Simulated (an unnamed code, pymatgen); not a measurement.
## Powder pattern of Zr2BAs

Space group R-3m (no. 166), a = 3.5583 Å, c = 18.4294 Å.

```csv
site,atom,x,y,z
6c,Zr,1/3,2/3,0.9276
3b,As,2/3,1/3,5/6
3a,B,0,0,0
```

A made-up structure: cell and coordinates come from a PBEsol relaxation of a made-up starting structure.

Give the powder pattern for neutrons of λ = 2.52 Å (absorption by B left out), 2θ from 0° to 90° (all lines; isotropic B of 1.08 Å² (Zr), 1.24 Å² (As) and 1.98 Å² (B)).

```csv
2θ (°),d (Å),I,hkl
23.672,6.1431,0.7,003
48.437,3.0716,0.1,006
48.983,3.0394,1.2,101
51.080,2.9225,1.2,012
58.932,2.5615,100.0,104
64.411,2.3642,5.2,015
75.951,2.0477,3.3,009
78.021,2.0017,2.6,107
86.140,1.8451,49.6,018
```

The strongest lines are 104 at 58.93°, 018 at 86.14° and 015 at 64.41°. Calculated with pymatgen: kinematic powder neutron diffraction, constant wavelength, bound coherent scattering lengths of natural elements, Lorentz factor 1/(sin² θ cos θ), nuclear scattering alone. In this Laue class inequivalent planes fall at the same angle; a line is named by one strong member, which may differ between radiations.

Intensity goes as |F|² × multiplicity × Lorentz factor, with F = Σ b exp(−B s²) × Σ exp 2πi(hx + ky + lz) over the elements, s = sin θ/λ (b in fm):

| hkl | s (Å⁻¹) | Zr: b·T × phase sum | As: b·T × phase sum | B: b·T × phase sum | abs F | m | L | I |
| --- | --- | --- | --- | --- | --- | --- | --- | --- |
| 104 | 0.195 | 6.87 × (5.78) | 6.28 × (3.00) | 4.91 × (3.00) | 73.3 | 6 | 4.7 | 100.0 |
| 101 | 0.165 | 6.95 × (-0.41) | 6.36 × (-3.00) | 5.02 × (3.00) | 6.9 | 6 | 6.4 | 1.2 |
| 018 | 0.271 | 6.61 × (5.12) | 6.01 × (3.00) | 4.58 × (3.00) | 65.6 | 6 | 2.9 | 49.6 |

For 104, |F| is 98 % of what all atoms in phase would give; for 101 it is 9 %.

Measured cost of the runs behind these results (Zr2BAs), all on 4 threads of Arm Neoverse V1, shared host:

| program | run | level | atoms | k-mesh | cutoff | wall time |
| --- | --- | --- | --- | --- | --- | --- |
| pymatgen | neutron powder pattern | – | – | – | – | 1.5 s |
| unnamed code | cell relaxation | PBEsol | 4 | 9×9×9 | 420 eV | 19 s |

[Logs are printed without paths, hosts, clocks, repeated set-up lines and the standing remarks that a program may print on its own settings, such as how far it seeks lower states.]

[A formula made up here can match a known compound.]
